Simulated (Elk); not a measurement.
## Magnetic state of Cr from several starts

A self-consistent run ends on one state, which hangs on the start. Several orders of Cr are started in Elk and their energies compared.

Program: Elk 11.2.3 (patched build). Level of theory: PBEsol; all-electron APW+lo, Dirac cores, scalar-relativistic bands. Results are calculated unless marked as measured.

## 1. The starting structure

Symmetry: Im-3m, No. 229, cubic system. Conventional cell: a = 2.969 Å, b = 2.969 Å, c = 2.969 Å, α = 90.00°, β = 90.00°, γ = 90.00°. Nearest to Cr lie 8 Cr at 2.57 Å.

The cell comes from a database of computed structures and need not be the stable phase.

## 2. Run 1 (ferro ++)

Parallel moments need no larger cell; this start tests for a ferromagnetic state only.

Moments are seeded by fields in the spheres (the last three columns under atoms), set against the wanted direction and reduced each loop.

File elk.in:

```
tasks
  0
  33
  73

xctype
  22

rgkmax
  7.0

nempty
  14

swidth
  0.005

reducebf
  0.5

epsengy
  1e-05

maxscl
  100

lmaxi
  2

spinpol
  .true.

sppath
  './'

avec
  5.61040667272 0.00000000000 0.00000000000
  0.00000000000 5.61040667272 0.00000000000
  0.00000000000 0.00000000000 5.61040667272

atoms
  1
  'Cr.in'
  2
  0.0000000000 0.0000000000 0.0000000000   0.000000 0.000000 -0.075000
  0.5000000000 0.5000000000 0.5000000000   0.000000 0.000000 -0.075000

ngridk
  8 8 8

plot3d
  0 0 0
  1 0 0
  0 1 0
  0 0 1
  15 15 15
```

Launch:

```bash
$ OMP_NUM_THREADS=2 elk
```

Numbers of over 12 decimals in the logs are rounded to 6 here.

The program printed:

```text
Info(gndstate): no moment of its own; a second start begins; STATE.OUT holds the state before
Info(gndstate): the second start gave no lower state; one of another order, or behind a
 stronger field, isn't excluded

--- INFO.OUT ---
┌─────────────────────────┐
│ Elk code version 11.2.3 │
└─────────────────────────┘

All units are atomic (Hartree, Bohr, etc.)

┌─────────────────────────────────────────────────┐
│ Ground-state run starting from atomic densities │
└─────────────────────────────────────────────────┘

Lattice vectors :
   5.610406673       0.000000000       0.000000000
   0.000000000       5.610406673       0.000000000
   0.000000000       0.000000000       5.610406673

Reciprocal lattice vectors :
   1.119916197       0.000000000       0.000000000
   0.000000000       1.119916197       0.000000000
   0.000000000       0.000000000       1.119916197

Unit cell volume      :    176.5968803
Brillouin zone volume :    1.404612658

Muffin-tin inner radius fraction :   0.1000000000E-01

Nuclei treated as point charges

Species : 1 (Cr)
 parameters loaded from : Cr.in
 name : chromium
 nuclear charge    :   -24.00000000
 electronic charge :    24.00000000
 atomic mass :    94783.09202
 muffin-tin radius :    2.400000000
 number of radial points in muffin-tin :    993
 inner part over the whole radius :   0.9857795597E-02
 number on inner part of muffin-tin    :    699
 approximate nuclear radius :   0.6987106690E-04
 number of mesh points to nuclear radius :    328
 atomic positions (lattice), magnetic fields (Cartesian) :
  1 :   0.00000000  0.00000000  0.00000000    0.00000000  0.00000000 -0.07500000
  2 :   0.50000000  0.50000000  0.50000000    0.00000000  0.00000000 -0.07500000

Total number of atoms per unit cell :    2
Total muffin-tin volume :    115.8116716
 ratio of muffin-tin to unit cell volume :   0.6557968146

Spin treatment :
 spin-polarised
 global magnetic field (Cartesian) :    0.000000000       0.000000000       0.000000000
 collinear magnetisation in z-direction

Number of Bravais lattice symmetries :   48
Number of crystal symmetries         :   96
Crystal has inversion symmetry
Real symmetric eigensolver will be used

k-point grid :      8     8     8
k-point offset :    0.000000000       0.000000000       0.000000000
k-point set is reduced with full crystal symmetry group
Total number of k-points :       35

Muffin-tin radius times maximum |G+k| :    7.000000000
 using average radius
Maximum |G+k| for APW functions       :    2.916666667
Maximum (1/2)|G+k|²                   :    4.253472222
Maximum |G| for potential and density :    12.00000000
Constant for pseudocharge density :    7
 order of it for each species :   14
 order of it for pair densities of each species (exact exchange by exxq0 0: 14) :   10
Radial integration step length :    1

G-vector grid sizes :     24    24    24
Number of G-vectors :     5137

Maximum angular momentum used for
 APW functions            :    8
 outer part of muffin-tin :    6
 inner part of muffin-tin :    2

Total nuclear charge    :   -48.00000000
Total core charge       :    20.00000000
Total valence charge    :    28.00000000
Total excess charge     :    0.000000000
Total electronic charge :    48.00000000

Effective Wigner radius, rₛ :   0.9576740661

Number of empty states         :     28
Total number of valence states :     86
Total number of core states    :     20

Third-order local-orbitals added for an l without core states : T
Total number of local-orbitals :     46

Exchange-correlation functional :     22     0     0
 PBEsol, Phys. Rev. Lett. 100, 136406 (2008)
 gradient requirement :    1
 generalised gradient approximation (GGA)

Smearing type :    3
 Fermi-Dirac
Smearing width :   0.5000000000E-02
Effective electronic temperature (K) :    1578.875124

Mixing type :    3
 Broyden mixing, J. Phys. A: Math. Gen. 17, L317 (1984)

Kohn-Sham potential initialised from atomic data

┌──────────────────────────────┐
│ Self-consistent loop started │
└──────────────────────────────┘

┌─────────────────┐
│ Loop number : 1 │
└─────────────────┘

Energies :
 Fermi                       :     0.285283
 sum of occupied eigenvalues :     -1221.1127780108
 electron kinetic            :      2111.4808068183
 core electron kinetic       :      1923.0938526790
 Coulomb                     :     -4116.8797600313
 Coulomb potential           :     -3226.0018736472
 nuclear-nuclear             :     -373.62683113473
 electron-nuclear            :     -4275.1550724149
 Hartree                     :      531.90214351833
 Madelung                    :     -2503.8788232077
 xc potential                :     -106.53085742017
 xc effective B-field        :    -0.19896066355625E-01
 external B-field            :      0.000000
 exchange                    :     -91.816506239527
 correlation                 :     -2.476980
 electron entropic           :    -0.53465440174286E-02
 total energy                :     -2099.6977860172
 (external B-field energy excluded from total)

Density of states at Fermi energy :    65.69480144
 (states/Hartree/unit cell)

Estimated indirect band gap :   0.2257125718E-02
 from k-point 12 to k-point 8
Estimated direct band gap   :   0.5220868762E-02
 at k-point 7

Charges :
 core                        :    20.00000000
 valence                     :    28.00000000
 interstitial                :    2.892033636
 muffin-tins (core leakage)
  species : 1 (Cr)
   atom 1                    :    22.55398318     ( -0.2234867420E-06)
   atom 2                    :    22.55398318     ( -0.2234867420E-06)
 total in muffin-tins        :    45.10796636
 total calculated charge     :    47.99981948
 total charge                :    48.00000000
 error                       :   0.1805207180E-03

Moments :
 interstitial                :  -0.4509551513E-01
 muffin-tins
  species : 1 (Cr)
   atom 1                    :   0.6923296648
   atom 2                    :   0.6923296648
 total in muffin-tins        :    1.384659330
 total moment                :    1.339563815

┌─────────────────┐
│ Loop number : 2 │
└─────────────────┘

Energies :
 Fermi                       :     0.284151
 sum of occupied eigenvalues :     -1221.2578280847
 electron kinetic            :      2111.1225418341
 core electron kinetic       :      1922.8058475491
 Coulomb                     :     -4117.1859870435
 Coulomb potential           :     -3225.8977881184
 nuclear-nuclear             :     -373.62683113473
 electron-nuclear            :     -4275.8775617581
 Hartree                     :      532.31840584934
 Madelung                    :     -2504.2370929843
 xc potential                :     -106.43755815339
 xc effective B-field        :    -0.20055518356825E-01
 external B-field            :      0.000000
 exchange                    :     -91.843351855491
 correlation                 :     -2.477018
 electron entropic           :    -0.53995542051429E-02
 total energy                :     -2100.3892145888
 (external B-field energy excluded from total)

Density of states at Fermi energy :    66.34438880
 (states/Hartree/unit cell)

Estimated indirect band gap :   0.2273577436E-02
 from k-point 12 to k-point 8
Estimated direct band gap   :   0.5194459160E-02
 at k-point 7

Charges :
 core                        :    20.00000000
 valence                     :    28.00000000
 interstitial                :    2.877686668
 muffin-tins (core leakage)
  species : 1 (Cr)
   atom 1                    :    22.56115667     ( -0.2234870600E-06)
   atom 2                    :    22.56115667     ( -0.2234870600E-06)
 total in muffin-tins        :    45.12231333
 total calculated charge     :    47.99981899
 total charge                :    48.00000000
 error                       :   0.1810051990E-03

Moments :
 interstitial                :  -0.4537019512E-01
 muffin-tins
  species : 1 (Cr)
   atom 1                    :   0.6949895067
   atom 2                    :   0.6949895067
 total in muffin-tins        :    1.389979013
 total moment                :    1.344608818

RMS change in Kohn-Sham potential (target) :    6.153981985     (  0.1000000000E-05)
Absolute change in total energy (target)   :   0.6914285716     (  0.1000000000E-04)

[... loops 3 to 37 left out ...]

┌──────────────────┐
│ Loop number : 38 │
└──────────────────┘

Energies :
 Fermi                       :     0.316567
 sum of occupied eigenvalues :     -1222.3910089683
 electron kinetic            :      2122.9757332136
 core electron kinetic       :      1922.8383155327
 Coulomb                     :     -4127.3152197990
 Coulomb potential           :     -3220.6063689737
 nuclear-nuclear             :     -373.62683113473
 electron-nuclear            :     -4301.7106122966
 Hartree                     :      548.02222363234
 Madelung                    :     -2517.0120353122
 xc potential                :     -124.76037320821
 xc effective B-field        :    -0.16793402836564E-12
 external B-field            :      0.000000
 exchange                    :     -92.840132787503
 correlation                 :     -2.480043
 electron entropic           :    -0.39597332192046E-02
 total energy                :     -2099.6636221108
 (external B-field energy excluded from total)

Density of states at Fermi energy :    45.15266199
 (states/Hartree/unit cell)

Estimated indirect band gap :   0.2098932248E-02
 from k-point 16 to k-point 9
Estimated direct band gap   :   0.1295029180E-01
 at k-point 8

Charges :
 core                        :    20.00000000
 valence                     :    28.00000000
 interstitial                :    2.307699996
 muffin-tins (core leakage)
  species : 1 (Cr)
   atom 1                    :    22.84615000     ( -0.2234883976E-06)
   atom 2                    :    22.84615000     ( -0.2234883976E-06)
 total in muffin-tins        :    45.69230000
 total calculated charge     :    47.99981551
 total charge                :    48.00000000
 error                       :   0.1844869778E-03

Moments :
 interstitial                :   0.1369713919E-05
 muffin-tins
  species : 1 (Cr)
   atom 1                    :   0.9988748997E-06
   atom 2                    :   0.9988748997E-06
 total in muffin-tins        :   0.1997749799E-05
 total moment                :   0.3367463719E-05

RMS change in Kohn-Sham potential (target) :   0.9366628118E-07 (  0.1000000000E-05)
Absolute change in total energy (target)   :   0.5279557172E-05 (  0.1000000000E-04)

Convergence targets achieved

┌──────────────────┐
│ Loop number : 39 │
└──────────────────┘

Energies :
 Fermi                       :     0.316567
 sum of occupied eigenvalues :     -1222.3910090018
 electron kinetic            :      2122.9757333884
 core electron kinetic       :      1922.8383156499
 Coulomb                     :     -4127.3152198442
 Coulomb potential           :     -3220.6063689681
 nuclear-nuclear             :     -373.62683113473
 electron-nuclear            :     -4301.7106123932
 Hartree                     :      548.02222368367
 Madelung                    :     -2517.0120353602
 xc potential                :     -124.76037342213
 xc effective B-field        :    -0.16567518617272E-12
 external B-field            :      0.000000
 exchange                    :     -92.840132790934
 correlation                 :     -2.480043
 electron entropic           :    -0.39597332263997E-02
 total energy                :     -2099.6636219846
 (external B-field energy excluded from total)

Density of states at Fermi energy :    45.15266208
 (states/Hartree/unit cell)

Estimated indirect band gap :   0.2098933215E-02
 from k-point 16 to k-point 9
Estimated direct band gap   :   0.1295029269E-01
 at k-point 8

Charges :
 core                        :    20.00000000
 valence                     :    28.00000000
 interstitial                :    2.307699994
 muffin-tins (core leakage)
  species : 1 (Cr)
   atom 1                    :    22.84615000     ( -0.2234886995E-06)
   atom 2                    :    22.84615000     ( -0.2234886995E-06)
 total in muffin-tins        :    45.69230001
 total calculated charge     :    47.99981551
 total charge                :    48.00000000
 error                       :   0.1844869772E-03

Moments :
 interstitial                :   0.1360226523E-05
 muffin-tins
  species : 1 (Cr)
   atom 1                    :   0.9920247931E-06
   atom 2                    :   0.9920247931E-06
 total in muffin-tins        :   0.1984049586E-05
 total moment                :   0.3344276110E-05

┌──────────────────────────────┐
│ Self-consistent loop stopped │
└──────────────────────────────┘

Wrote STATE.OUT
```

Elapsed: 2.1 min, on 2 threads of Arm Neoverse V1, shared host; peak memory 0.13 GiB; 4 min of CPU time.

The moments died away, and this build then starts once more from a stronger push, within the same count of loops. That gave no lower state.

This step gave:

* final state: non-magnetic

After 39 cycles the seed has died away: no moment is left.

(Part 1 of 2 ends here.)

[Logs and program files are shortened in this print: banners, set-up blocks, solver, clock and traceback lines can be left out without a mark of their own.]

[Logs are printed without paths, hosts, clocks, repeated set-up lines and the standing remarks that a program may print on its own settings, such as how far it seeks lower states.]

[Hosts, paths, dates, database ids (printed as entryN), source tags and the programs' standing remarks are cut or masked in the printed files.]

[Where a cell is said to come from a database of computed structures, the database is the Materials Project.]
